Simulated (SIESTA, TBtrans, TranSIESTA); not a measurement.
# Transport through 4 layers of CaO(001) between Ta(100) leads (relaxed at zero bias, lead layers held)

A study of how the conductance of 4 layers of CaO(001) between Ta(100) leads (relaxed at zero bias, lead layers held) changes with the level of theory. The current runs along the third cell vector; the first and last atoms are layers of the leads.

Program: SIESTA 5.4.2, TranSIESTA 5.4.2 and TBtrans 5.4.2. Level of theory: PBE, numerical atomic orbitals (DZP), PseudoDojo norm-conserving files converted to PSML; other levels are named step by step, in the first sound run; inputs show where later runs differ. Results are calculated unless marked as measured.

Report form: the programs' logs are mostly left out.

## (1) Starting point

The cell holds 20 atoms: 12 Ta, 4 O and 4 Ca. Cell: a = 3.320 Å, b = 3.320 Å, c = 29.980 Å, α = 90.0°, β = 90.0°, γ = 90.0°. Regions: left electrode layer, 4 atoms (4 Ta); scattering region, 12 atoms (4 Ta, 4 O and 4 Ca); right electrode layer, 4 atoms (4 Ta). The structure's axis is c.

## (2) Relaxation with the leads held

The cell was put together by a script, and a conductance hangs on how the channel binds, so the channel relaxes first, in a cell of fixed length. The input lists the atoms that are held; the electrode layers are among them, since they must match the electrode run.

The input, RELAX.fdf:

```
SystemLabel RELAX
NumberOfAtoms 20
NumberOfSpecies 3
%block ChemicalSpeciesLabel
  1 73 Ta
  2 8 O
  3 20 Ca
%endblock ChemicalSpeciesLabel
LatticeConstant 1.0 Ang
%block LatticeVectors
  3.320000 0.000000 0.000000
  0.000000 3.320000 0.000000
  0.000000 0.000000 29.980000
%endblock LatticeVectors
AtomicCoordinatesFormat Ang
%block AtomicCoordinatesAndAtomicSpecies
  0.000000 0.000000 0.830000 1
  1.660000 1.660000 2.490000 1
  0.000000 0.000000 4.150000 1
  1.660000 1.660000 5.810000 1
  0.000000 0.000000 7.470000 1
  1.660000 1.660000 9.130000 1
  1.660000 1.660000 11.330000 2
  0.000000 0.000000 11.330000 3
  0.000000 0.000000 13.770000 2
  1.660000 1.660000 13.770000 3
  1.660000 1.660000 16.210000 2
  0.000000 0.000000 16.210000 3
  0.000000 0.000000 18.650000 2
  1.660000 1.660000 18.650000 3
  0.000000 0.000000 20.850000 1
  1.660000 1.660000 22.510000 1
  0.000000 0.000000 24.170000 1
  1.660000 1.660000 25.830000 1
  0.000000 0.000000 27.490000 1
  1.660000 1.660000 29.150000 1
%endblock AtomicCoordinatesAndAtomicSpecies
XC.Functional GGA
XC.Authors PBE
PAO.BasisSize DZP
PAO.EnergyShift 0.01 Ry
PAO.SplitNorm 0.15
Mesh.Cutoff 250 Ry
ElectronicTemperature 800 K
Spin non-polarized
MaxSCFIterations 70
SCF.MustConverge true
SCF.DM.Tolerance 0.001
SCF.H.Tolerance 0.01 eV
SCF.Mixer.Method Pulay
SCF.Mixer.Weight 0.05
SCF.Mixer.History 10
WriteMullikenPop 1
%block kgrid.MonkhorstPack
  6 0 0 0.0
  0 6 0 0.0
  0 0 2 0.0
%endblock kgrid.MonkhorstPack
Diag.ParallelOverK true
MD.TypeOfRun Broyden
MD.Steps 16
MD.MaxForceTol 0.08 eV/Ang
MD.MaxDispl 0.15 Ang
Geometry.Must.Converge false
WriteForces true
WriteMDXmol true
%block Geometry.Constraints
  atom [1 -- 4]
  atom [17 -- 20]
%endblock Geometry.Constraints
```

Run with:

```sh
$ OMP_NUM_THREADS=1 mpirun -n 4 siesta RELAX.fdf > relax.out
```

Run time: 10 min. Hardware: 4 MPI ranks of Arm Neoverse V1, shared host; peak memory 1.1 GiB.

Step by step:

| step | energy less that of the first step (eV) |
| --- | --- |
| 1 | 0.0000 |
| 2 | -0.3594 |
| 3 | -0.7052 |
| 4 | -0.7101 |
| 5 | -0.7568 |
| 6 | -0.7590 |
| 7 | -0.8182 |
| 8 | -0.7620 |
| 9 | -0.7428 |
| 10 | -0.8245 |

The atoms that moved most (Å):

| atom | dx | dy | dz | length |
| --- | --- | --- | --- | --- |
| Ta6 | 0.000 | 0.000 | -0.249 | 0.249 |
| Ta15 | 0.000 | 0.000 | 0.249 | 0.249 |
| Ca14 | 0.000 | 0.000 | 0.157 | 0.157 |
| Ca8 | 0.000 | 0.000 | -0.157 | 0.157 |
| O7 | 0.000 | 0.000 | -0.105 | 0.105 |
| O13 | 0.000 | 0.000 | 0.105 | 0.105 |
| O9 | 0.000 | 0.000 | -0.045 | 0.045 |
| O11 | 0.000 | 0.000 | 0.045 | 0.045 |

Final coordinates:

```cif
data_structure
_symmetry_space_group_name_H-M 'P 1'
_symmetry_Int_Tables_number 1
_cell_length_a 3.3200
_cell_length_b 3.3200
_cell_length_c 29.9800
_cell_angle_alpha 90.000
_cell_angle_beta 90.000
_cell_angle_gamma 90.000
_cell_volume 330.45
loop_
_atom_site_label
_atom_site_type_symbol
_atom_site_fract_x
_atom_site_fract_y
_atom_site_fract_z
_atom_site_occupancy
Ta1 Ta 0.00000 0.00000 0.02769 1
Ta2 Ta 0.50000 0.50000 0.08306 1
Ta3 Ta 0.00000 0.00000 0.13843 1
Ta4 Ta 0.50000 0.50000 0.19380 1
Ta5 Ta 0.00000 0.00000 0.24982 1
Ta6 Ta 0.50000 0.50000 0.29622 1
O7 O 0.50000 0.50000 0.37441 1
Ca8 Ca 0.00000 0.00000 0.37267 1
O9 O 0.00000 0.00000 0.45780 1
Ca10 Ca 0.50000 0.50000 0.45795 1
O11 O 0.50000 0.50000 0.54219 1
Ca12 Ca 0.00000 0.00000 0.54206 1
O13 O 0.00000 0.00000 0.62558 1
Ca14 Ca 0.50000 0.50000 0.62733 1
Ta15 Ta 0.00000 0.00000 0.70377 1
Ta16 Ta 0.50000 0.50000 0.75018 1
Ta17 Ta 0.00000 0.00000 0.80620 1
Ta18 Ta 0.50000 0.50000 0.86157 1
Ta19 Ta 0.00000 0.00000 0.91694 1
Ta20 Ta 0.50000 0.50000 0.97231 1
```

Numbers from this step:

```
free energy                            : -27265.2504 eV
Fermi energy                           : -3.656 eV
orbitals                               : 316
largest force component on a free atom : 0.04570 eV/Å
geometry steps                         : 11
```

The path lists 10 of the run's 11 geometries; the energy of the last one is missing from the table. From the first geometry to the last the energy changes by -0.826 eV.

## (3) The electrode

This step: PBE, numerical atomic orbitals (DZP), PseudoDojo norm-conserving files converted to PSML; periodic bulk run (SIESTA 5.4.2).

System of this step: principal layer of the lead. It takes space group Im-3m (No. 229, cubic). Conventional cell: a = 3.320 Å, b = 3.320 Å, c = 3.320 Å, α = 90.00°, β = 90.00°, γ = 90.00°. Nearest to Ta lie 8 Ta at 2.88 Å.

The half-infinite leads enter through self-energies, which come from the Hamiltonian of one bulk principal layer. This run also gives the lead's Fermi level, to which the junction is matched.

The input, ELEC.fdf:

```
SystemLabel ELEC
NumberOfAtoms 4
NumberOfSpecies 3
%block ChemicalSpeciesLabel
  1 73 Ta
  2 8 O
  3 20 Ca
%endblock ChemicalSpeciesLabel
LatticeConstant 1.0 Ang
%block LatticeVectors
  3.320000 0.000000 0.000000
  0.000000 3.320000 0.000000
  0.000000 0.000000 6.640000
%endblock LatticeVectors
AtomicCoordinatesFormat Ang
%block AtomicCoordinatesAndAtomicSpecies
  0.000000 0.000000 0.830000 1
  1.660000 1.660000 2.490000 1
  0.000000 0.000000 4.150000 1
  1.660000 1.660000 5.810000 1
%endblock AtomicCoordinatesAndAtomicSpecies
XC.Functional GGA
XC.Authors PBE
PAO.BasisSize DZP
PAO.EnergyShift 0.01 Ry
PAO.SplitNorm 0.15
Mesh.Cutoff 300 Ry
ElectronicTemperature 300 K
Spin non-polarized
MaxSCFIterations 200
SCF.MustConverge true
SCF.DM.Tolerance 0.0001
SCF.H.Tolerance 0.001 eV
SCF.Mixer.Method Pulay
SCF.Mixer.Weight 0.05
SCF.Mixer.History 10
WriteMullikenPop 1
%block kgrid.MonkhorstPack
  8 0 0 0.0
  0 8 0 0.0
  0 0 14 0.0
%endblock kgrid.MonkhorstPack
Diag.ParallelOverK true
TS.HS.Save true
TS.DE.Save true
```

Run with:

```sh
$ OMP_NUM_THREADS=1 mpirun -n 4 siesta ELEC.fdf > dzp.lead.out
```

The job ended after 15 s (4 MPI ranks; peak memory 0.76 GiB).

This step gave:

- free energy: -7083.1766 eV
- Fermi energy: -3.542 eV
- orbitals: 76
- largest coupling past the next principal layer: 0 eV

SIESTA lists orbital radii in bohr. The longest on the lead's atoms, 6.78 bohr, is 3.59 Å, so two such orbitals overlap up to 7.17 Å; the nearest atoms of layers two apart are 8.63 Å apart. The projectors of the pseudopotentials let the Hamiltonian reach a little farther than the overlap.

A principal layer may touch only the next one. The stored Hamiltonian has no element past the next layer.

## (4) Self-consistent junction, 0 V

This step: PBE, numerical atomic orbitals (DZP), PseudoDojo norm-conserving files converted to PSML; open system by non-equilibrium Green functions (TranSIESTA 5.4.2).

System of this step: 4 layers of CaO(001) between Ta(100) leads as built, then relaxed. The cell holds 20 atoms: 12 Ta, 4 O and 4 Ca. Its edges and angles: a = 3.320 Å, b = 3.320 Å, c = 29.980 Å, α = 90.0°, β = 90.0°, γ = 90.0°. Regions: left electrode layer, 4 atoms (4 Ta); scattering region, 12 atoms (4 Ta, 4 O and 4 Ca); right electrode layer, 4 atoms (4 Ta). The structure's axis is c.

Now the junction itself. A periodic cycle gives a start, then the density is found from Green functions with open boundaries, summed on a complex contour that starts below the deepest valence shell.

The input, DEV.fdf:

```
SystemLabel DEV
NumberOfAtoms 20
NumberOfSpecies 3
%block ChemicalSpeciesLabel
  1 73 Ta
  2 8 O
  3 20 Ca
%endblock ChemicalSpeciesLabel
LatticeConstant 1.0 Ang
%block LatticeVectors
  3.320000 0.000000 0.000000
  0.000000 3.320000 0.000000
  0.000000 0.000000 29.980000
%endblock LatticeVectors
AtomicCoordinatesFormat Ang
%block AtomicCoordinatesAndAtomicSpecies
  0.000000 0.000000 0.830000 1
  1.660000 1.660000 2.490000 1
  0.000000 0.000000 4.150000 1
  1.660000 1.660000 5.810000 1
  0.000000 -0.000000 7.489552 1
  1.660000 1.660000 8.880706 1
  1.660000 1.660000 11.224863 2
  -0.000000 -0.000000 11.172694 3
  -0.000000 -0.000000 13.724969 2
  1.660000 1.660000 13.729278 3
  1.660000 1.660000 16.254879 2
  0.000000 -0.000000 16.250936 3
  -0.000000 -0.000000 18.754915 2
  1.660000 1.660000 18.807401 3
  -0.000000 -0.000000 21.099097 1
  1.660000 1.660000 22.490498 1
  0.000000 0.000000 24.170000 1
  1.660000 1.660000 25.830000 1
  0.000000 0.000000 27.490000 1
  1.660000 1.660000 29.150000 1
%endblock AtomicCoordinatesAndAtomicSpecies
XC.Functional GGA
XC.Authors PBE
PAO.BasisSize DZP
PAO.EnergyShift 0.01 Ry
PAO.SplitNorm 0.15
Mesh.Cutoff 300 Ry
ElectronicTemperature 300 K
Spin non-polarized
MaxSCFIterations 200
SCF.MustConverge true
SCF.DM.Tolerance 0.002
SCF.H.Tolerance 0.03 eV
TS.SCF.DM.Tolerance 0.0001
TS.SCF.H.Tolerance 2.205e-04 Ry
SCF.Mixer.Method Pulay
SCF.Mixer.Weight 0.05
SCF.Mixer.History 10
WriteMullikenPop 1
%block kgrid.MonkhorstPack
  8 0 0 0.0
  0 8 0 0.0
  0 0 2 0.0
%endblock kgrid.MonkhorstPack
%block TS.Elecs
  Left
  Right
%endblock TS.Elecs
%block TS.Elec.Left
  HS ELEC.TSHS
  DM-init bulk
  chemical-potential Left
  semi-inf-direction -A3
  electrode-position 1
  bulk true
  Eta 0.0001 eV
  Out-of-core true
  tbt.Out-of-core false
%endblock TS.Elec.Left
%block TS.Elec.Right
  HS ELEC.TSHS
  DM-init bulk
  chemical-potential Right
  semi-inf-direction +A3
  electrode-position end -1
  bulk true
  Eta 0.0001 eV
  Out-of-core true
  tbt.Out-of-core false
%endblock TS.Elec.Right
%block TS.ChemPots
  Left
  Right
%endblock TS.ChemPots
%block TS.ChemPot.Left
  mu V/2
  contour.eq
    begin
      C-Left
      T-Left
    end
%endblock TS.ChemPot.Left
%block TS.Contour.C-Left
  part circle
  from -90.0 eV + V/2 to -10 kT + V/2
  points 40
  method g-legendre
%endblock TS.Contour.C-Left
%block TS.Contour.T-Left
  part tail
  from prev to inf
  points 10
  method g-fermi
%endblock TS.Contour.T-Left
%block TS.ChemPot.Right
  mu -V/2
  contour.eq
    begin
      C-Right
      T-Right
    end
%endblock TS.ChemPot.Right
%block TS.Contour.C-Right
  part circle
  from -90.0 eV - V/2 to -10 kT - V/2
  points 40
  method g-legendre
%endblock TS.Contour.C-Right
%block TS.Contour.T-Right
  part tail
  from prev to inf
  points 10
  method g-fermi
%endblock TS.Contour.T-Right
TS.Elecs.Neglect.Principal true
TS.Contours.Eq.Pole 2.5 eV
%block TS.Contours.nEq
  neq
%endblock TS.Contours.nEq
%block TS.Contour.nEq.neq
  part line
  from -|V|/2 - 5 kT to |V|/2 + 5 kT
  delta 0.02 eV
  method mid-rule
%endblock TS.Contour.nEq.neq
Diag.ParallelOverK true
SaveElectrostaticPotential true
DM.UseSaveDM true
SolutionMethod transiesta
TS.Voltage 0 eV
TS.SCF.dQ.Converge false
TS.Contours.nEq.Eta 0.005 eV
```

Run with:

```sh
$ OMP_NUM_THREADS=1 mpirun -n 4 siesta DEV.fdf > dzp.scf0.out
```

It took 4.3 min on 4 MPI ranks; peak memory 1.1 GiB.

Numbers from this step:

```yaml
orbitals: 316
excess_charge_of_the_open_region: 0.00923 e
```

The open region is not held to a fixed charge; it ends 0.0092 electron over neutrality, which is small. The largest force on an atom between the electrode layers and over 3 Å from them is 1.3 eV/Å.

## (5) Transmission at zero bias

This step: PBE, numerical atomic orbitals (DZP), PseudoDojo norm-conserving files converted to PSML; open system by non-equilibrium Green functions (TBtrans 5.4.2).

T(E) comes from the Green function of the saved Hamiltonian with both leads attached, energy by energy.

The input, TBT.fdf:

```
TS.Voltage 0 eV
%block TBT.k
  16 0 0 0.0
  0 16 0 0.0
  0 0 1 0.0
%endblock TBT.k
%block TBT.Contour.line
  from -0.62 eV to 0.62 eV
  delta 0.04 eV
  method mid-rule
%endblock TBT.Contour.line
TBT.T.Bulk true
TBT.DOS.Gf true
TBT.T.Eig 0
TBT.Elecs.Eta 0.0001 eV
%include DEV.fdf
```

Run with:

```sh
$ OMP_NUM_THREADS=1 mpirun -n 4 tbtrans TBT.fdf > dzp.tbt0.out
```

The job ended after 59 s (4 MPI ranks; peak memory 0.2 GiB).

Numbers from this step:

| Property | Result |
| --- | --- |
| transmission at the Fermi level | 1.60e-4 |
| open channels of the lead | 2.557 |
| conductance | 1.00e-4 G₀ |
| conductance per area | 7.03e10 S/m² |

One spin. Transmission against energy, zero at the Fermi level:

energy (eV), log10 transmission and a bar from the least value:
```
   -0.600       -4.1 ######
   -0.560       -4.6 
   -0.520       -4.3 ###
   -0.480       -4.0 ######
   -0.440       -4.5 
   -0.400       -4.4 ##
   -0.360       -4.2 ####
   -0.320       -3.5 ############
   -0.280       -4.2 ####
   -0.240       -3.8 #########
   -0.200       -4.3 ####
   -0.160       -4.3 ###
   -0.120       -4.3 ###
   -0.080       -4.3 ###
   -0.040       -4.2 ####
    0.000       -3.8 #########
    0.040       -4.1 ######
    0.080       -4.1 ######
    0.120       -4.0 ######
    0.160       -4.0 #######
    0.200       -3.9 ########
    0.240       -3.8 ########
    0.280       -3.7 ##########
    0.320       -3.4 #############
    0.360       -3.7 ##########
    0.400       -3.5 ############
    0.440       -2.8 ####################
    0.480       -2.6 ######################
    0.520       -2.2 ###########################
    0.560       -2.2 ############################
    0.600       -1.9 ##############################
```

At the mean Fermi level; k in fractions of b1, b2. Transmission by k, the first 40 of 130 rows:

| k1 | k2 | weight | t |
| --- | --- | --- | --- |
| -0.4375 | 0 | 0.007812 | 4.25e-7 |
| -0.375 | 0 | 0.007812 | 1.04e-5 |
| -0.3125 | 0 | 0.007812 | 3.65e-5 |
| -0.25 | 0 | 0.007812 | 1.64e-5 |
| -0.1875 | 0 | 0.007812 | 0.001079 |
| -0.125 | 0 | 0.007812 | 4.88e-4 |
| -0.0625 | 0 | 0.007812 | 5.09e-6 |
| 0 | 0 | 0.003906 | 2.24e-13 |
| 0.5 | 0 | 0.003906 | 6.26e-10 |
| -0.4375 | 0.0625 | 0.007812 | 1.99e-6 |
| -0.375 | 0.0625 | 0.007812 | 1.09e-5 |
| -0.3125 | 0.0625 | 0.007812 | 3.96e-5 |
| -0.25 | 0.0625 | 0.007812 | 6.56e-6 |
| -0.1875 | 0.0625 | 0.007812 | 1.73e-4 |
| -0.125 | 0.0625 | 0.007812 | 0.003631 |
| -0.0625 | 0.0625 | 0.007812 | 3.96e-10 |
| 0 | 0.0625 | 0.007812 | 5.09e-6 |
| 0.0625 | 0.0625 | 0.007812 | 3.96e-10 |
| 0.125 | 0.0625 | 0.007812 | 0.003631 |
| 0.1875 | 0.0625 | 0.007812 | 1.73e-4 |
| 0.25 | 0.0625 | 0.007812 | 6.56e-6 |
| 0.3125 | 0.0625 | 0.007812 | 3.96e-5 |
| 0.375 | 0.0625 | 0.007812 | 1.09e-5 |
| 0.4375 | 0.0625 | 0.007812 | 1.99e-6 |
| 0.5 | 0.0625 | 0.007812 | 1.85e-6 |
| -0.4375 | 0.125 | 0.007812 | 1.44e-5 |
| -0.375 | 0.125 | 0.007812 | 8.29e-6 |
| -0.3125 | 0.125 | 0.007812 | 1.21e-7 |
| -0.25 | 0.125 | 0.007812 | 8.13e-7 |
| -0.1875 | 0.125 | 0.007812 | 5.54e-5 |
| -0.125 | 0.125 | 0.007812 | 2.54e-4 |
| -0.0625 | 0.125 | 0.007812 | 0.003631 |
| 0 | 0.125 | 0.007812 | 4.88e-4 |
| 0.0625 | 0.125 | 0.007812 | 0.003631 |
| 0.125 | 0.125 | 0.007812 | 2.54e-4 |
| 0.1875 | 0.125 | 0.007812 | 5.54e-5 |
| 0.25 | 0.125 | 0.007812 | 8.13e-7 |
| 0.3125 | 0.125 | 0.007812 | 1.21e-7 |
| 0.375 | 0.125 | 0.007812 | 8.29e-6 |
| 0.4375 | 0.125 | 0.007812 | 1.44e-5 |

Mulliken DOS an atom, one spin over height of the atomic layer and energy from the Fermi level.

log10 of the mean of each cell in states/eV. Values, 12 rows by 8 columns:
```
-0.7 -0.2 -1.7 -1.9 -1.9 -1.7 -0.2 -0.7
-0.7 -0.2 -1.7 -2.3 -2.3 -1.7 -0.2 -0.7
 0.0  1.1 -0.5 -1.9 -2.0 -0.6  1.0 -0.1
-0.3  0.6 -1.0 -2.3 -2.4 -1.0  0.6 -0.3
-0.6 -0.4 -1.8 -3.0 -3.0 -1.8 -0.4 -0.6
-0.5 -0.4 -1.7 -3.0 -3.0 -1.7 -0.4 -0.5
-0.4 -0.4 -1.6 -2.9 -2.9 -1.6 -0.4 -0.4
-0.3 -0.3 -1.6 -2.9 -2.9 -1.6 -0.3 -0.3
-0.2 -0.2 -1.5 -2.8 -2.8 -1.5 -0.2 -0.2
-0.3 -0.2 -1.5 -2.7 -2.7 -1.5 -0.2 -0.3
-0.3 -0.3 -1.6 -2.8 -2.8 -1.6 -0.3 -0.3
-0.3 -0.3 -1.6 -2.9 -2.9 -1.6 -0.3 -0.3
```
Columns: height of the atomic layer (Å) from 7.49 to 22.5 (not evenly spaced); rows upwards: energy from the Fermi level (eV) from -0.6 to 0.6.

One spin. Table of open channels of the lead by energy, zero at the Fermi level:

energy (eV), open channels of the lead and a bar from the least value:
```
   -0.600       2.28 ###############
   -0.560       2.34 ################
   -0.480       2.57 #####################
   -0.440       2.63 ######################
   -0.360       2.85 ##########################
   -0.320       3.10 ##############################
   -0.240       3.01 ############################
   -0.200       2.88 ##########################
   -0.160       2.81 #########################
   -0.080       2.70 #######################
   -0.040       2.57 #####################
    0.000       2.56 ####################
    0.040       2.56 ####################
    0.080       2.40 ##################
    0.160       2.10 ############
    0.200       2.04 ###########
    0.240       2.00 ##########
    0.320       1.95 #########
    0.360       1.95 #########
    0.440       1.78 ######
    0.480       1.71 #####
    0.560       1.46 #
    0.600       1.42
```

The conductance is 1.0e-4 G0. That is a thermal mean; T at the Fermi level itself gives 1.6e-4 G0, and T(E) is not smooth near it. One point of the energy grid, at -0.00 eV, carries about 56 % of the thermally weighted sum, so the grid doesn't resolve T(E) there and the value is uncertain. By hand: With G0 = 2e²/h = 77.48 µS, G = 1.0e-4 × 77.48 µS = 0.00775 µS, a resistance of 129 MΩ a cell. Per area that is a resistance of 14.2 Ω µm². The largest transmission lies at k = (-0.12, 0.06), 0.0036.

## (6) The junction at zero bias, case periodic cell

This step: PBE, numerical atomic orbitals (DZP), PseudoDojo norm-conserving files converted to PSML; periodic run of the junction (SIESTA 5.4.2).

Changed here: periodic cell. A periodic run needs no contour and no self-energies in its cycle; at zero bias it agrees with the open one where the leads screen well.

Edit DEV.fdf of step 4 so:

```diff
@@ -47,6 +47,4 @@
 SCF.MustConverge true
-SCF.DM.Tolerance 0.002
-SCF.H.Tolerance 0.03 eV
-TS.SCF.DM.Tolerance 0.0001
-TS.SCF.H.Tolerance 2.205e-04 Ry
+SCF.DM.Tolerance 0.0001
+SCF.H.Tolerance 0.001 eV
 SCF.Mixer.Method Pulay
@@ -144,5 +142,3 @@
 DM.UseSaveDM true
-SolutionMethod transiesta
-TS.Voltage 0 eV
-TS.SCF.dQ.Converge false
-TS.Contours.nEq.Eta 0.005 eV
+SolutionMethod diagon
+TS.HS.Save true
```

Run with:

```sh
$ OMP_NUM_THREADS=1 mpirun -n 4 siesta DEV.fdf > periodic.scf0.out
```

Wall time 1.8 min (4 MPI ranks); peak memory 1.1 GiB.

Counted from each run's Fermi level, the end layer's on-site energies lie 0.037 eV from those of the bulk electrode, a small step on average.

## (7) Transmission at zero bias, case periodic cell

This step: PBE, numerical atomic orbitals (DZP), PseudoDojo norm-conserving files converted to PSML; Hamiltonian of the periodic cell between leads' self-energies (TBtrans 5.4.2).

Edit TBT.fdf of step 5 so:

```diff
@@ -1,2 +1,3 @@
 TS.Voltage 0 eV
+TBT.HS DEV.TSHS
 %block TBT.k
```

Run with:

```sh
$ OMP_NUM_THREADS=1 mpirun -n 4 tbtrans TBT.fdf > periodic.tbt0.out
```

The job ended after 61 s (4 MPI ranks; peak memory 0.21 GiB).

One spin. The transmission by energy, zero at the Fermi level:

| energy (eV) | transmission |
| --- | --- |
| -0.600 | 3.3e-5 |
| -0.560 | 2.9e-5 |
| -0.520 | 0.00178 |
| -0.480 | 2.9e-5 |
| -0.440 | 2.9e-5 |
| -0.400 | 3.7e-5 |
| -0.360 | 7.6e-5 |
| -0.320 | 2.5e-4 |
| -0.280 | 5.6e-5 |
| -0.240 | 4.9e-5 |
| -0.200 | 4.1e-5 |
| -0.160 | 4.2e-5 |
| -0.120 | 4.4e-5 |
| -0.080 | 4.6e-5 |
| -0.040 | 6.0e-5 |
| 0.000 | 1.4e-4 |
| 0.040 | 8.1e-5 |
| 0.080 | 8.7e-5 |
| 0.120 | 9.9e-5 |
| 0.160 | 1.2e-4 |
| 0.200 | 1.4e-4 |
| 0.240 | 1.7e-4 |
| 0.280 | 2.6e-4 |
| 0.320 | 1.7e-4 |
| 0.360 | 2.2e-4 |
| 0.400 | 0.00105 |
| 0.440 | 7.8e-4 |
| 0.480 | 0.00346 |
| 0.520 | 0.00535 |
| 0.560 | 0.00512 |
| 0.600 | 0.00837 |

The conductance is 9.1e-5 G0, 8.9 % under that of the case PBE, DZP. That is a thermal mean; T at the Fermi level itself gives 1.4e-4 G0, and T(E) is not smooth near it. Per area that is a resistance of 15.6 Ω µm².

## (8) Self-consistent junction, 0 V, case basis SZP, periodic cell

This step: PBE, numerical atomic orbitals (SZP), PseudoDojo norm-conserving files converted to PSML; periodic run of the junction (SIESTA 5.4.2).

Changed here: basis SZP, periodic cell. A smaller basis is cheaper as a rule and a larger one more complete; the conductance shows what that is worth. The electrode was run again at this level first.

Edit DEV.fdf of step 6 so:

```diff
@@ -39,3 +39,3 @@
 XC.Authors PBE
-PAO.BasisSize DZP
+PAO.BasisSize SZP
 PAO.EnergyShift 0.01 Ry
```

Run with:

```sh
$ OMP_NUM_THREADS=1 mpirun -n 4 siesta DEV.fdf > szp.scf0.out
```

It took 57 s on 4 MPI ranks; peak memory 0.97 GiB.

Counted from each run's Fermi level, the end layer's on-site energies lie 0.041 eV from those of the bulk electrode, a small step on average. The largest force on an atom between the electrode layers is 0.55 eV/Å.

(Continued in part 2 of 2.)

[Logs are printed without paths, hosts, clocks, repeated set-up lines and the standing remarks that a program may print on its own settings, such as how far it seeks lower states.]

[Hosts, paths, dates, database ids (printed as entryN), source tags and the programs' standing remarks are cut or masked in the printed files.]
